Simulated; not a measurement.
## 1T-PtSSe bilayer, like faces together: dipole of the cell against applied field, fitted and tested on a withheld row

System: 1T-PtSSe bilayer, like faces together, 2 Se, 2 Pt and 2 S in the cell. Cell as run: a = 3.629, b = 3.629, c = 25.695 Å, angles 90.0, 90.0, 120.0°, 6 atoms. From the study “1T-PtSSe bilayer (like faces together) in a perpendicular field”.

Method: plane-wave DFT, PBE-D3(BJ), built-in PAW; response to a field along the normal, atoms held. The program's warnings: xc potential rough in thin density. Semilocal functionals give gaps that are too small, and excitons are not included. Spin-orbit coupling is left out, which matters for the bands of elements this heavy.

Results; the value marked ? is withheld:

| applied field (V/Å) | dipole of the cell (e·Å) |
| --- | --- |
| -0.25 | -0.1444 |
| -0.03 | -0.0112 |
| 0 | 0.0070 |
| 0.03 | 0.0252 |
| 0.15 | ? |
| 0.25 | 0.1584 |

**Question.** What dipole of the cell should the row at applied field = 0.15 V/Å hold? Fit a suitable law to the other rows.

**Law.** In a weak field the induced dipole is proportional to the field, so the points should lie on a straight line whose intercept is the permanent dipole. In symbols, p = c0 + c1 F, with dipole of the cell in e·Å.

**Fit.** Least squares on 5 rows: the means are 0 for F and 0.007 for the value; the sums about the means are Sxx = 0.1268 and Sxy = 0.076792. So c1 = Sxy/Sxx = 0.605615 and c0 = 0.007 − c1 × 0 = 0.007.

| applied field (V/Å) | computed | fit | computed − fit |
| --- | --- | --- | --- |
| -0.25 | -0.1444 | -0.14440 | 0.00000 |
| -0.03 | -0.0112 | -0.01117 | -0.00003 |
| 0 | 0.0070 | 0.00700 | 0.00000 |
| 0.03 | 0.0252 | 0.02517 | 0.00003 |
| 0.25 | 0.1584 | 0.15840 | 0.00000 |

The slope, 0.606 e Å²/V, is the response of the cell; times 14.40 eV Å it is a polarisability volume α of 8.72 Å³. Over the cell's area of 11.4 Å², 4πα/A = 9.61 Å, which in a slab model is d (1 − 1/ε).

**Prediction.** At applied field = 0.15 V/Å the law predicts 0.09784 e·Å. The computed value is 0.0978 e·Å, within one unit of its last digit of the prediction. The row lies between fitted rows, so this is an interpolation. The miss is of the size of the rounding of the printed values.

Wall times in the study that this comes from, which may hold more runs than are used here (PBE-D3(BJ), PtSeS, 6 atoms, k-mesh 18×18×1, cutoff 420 eV), all on 4 threads of Intel Xeon Platinum 8175M at 2.50GHz (Skylake/Cascade Lake), shared host:

| run | runs | wall time |
| --- | --- | --- |
| SCF, bands and DOS | 2 | 42 to 45 s each |
| SCF and bands | 4 | 23 to 25 s each |

[Hosts, paths, dates, database ids (printed as entryN), source tags and the programs' standing remarks are cut or masked in the printed files.]

[Maps of the electrostatic potential energy from the program leave out the sawtooth potential of an applied field or a dipole correction, so their vacuum need not be flat; planar profiles and work functions include it.]
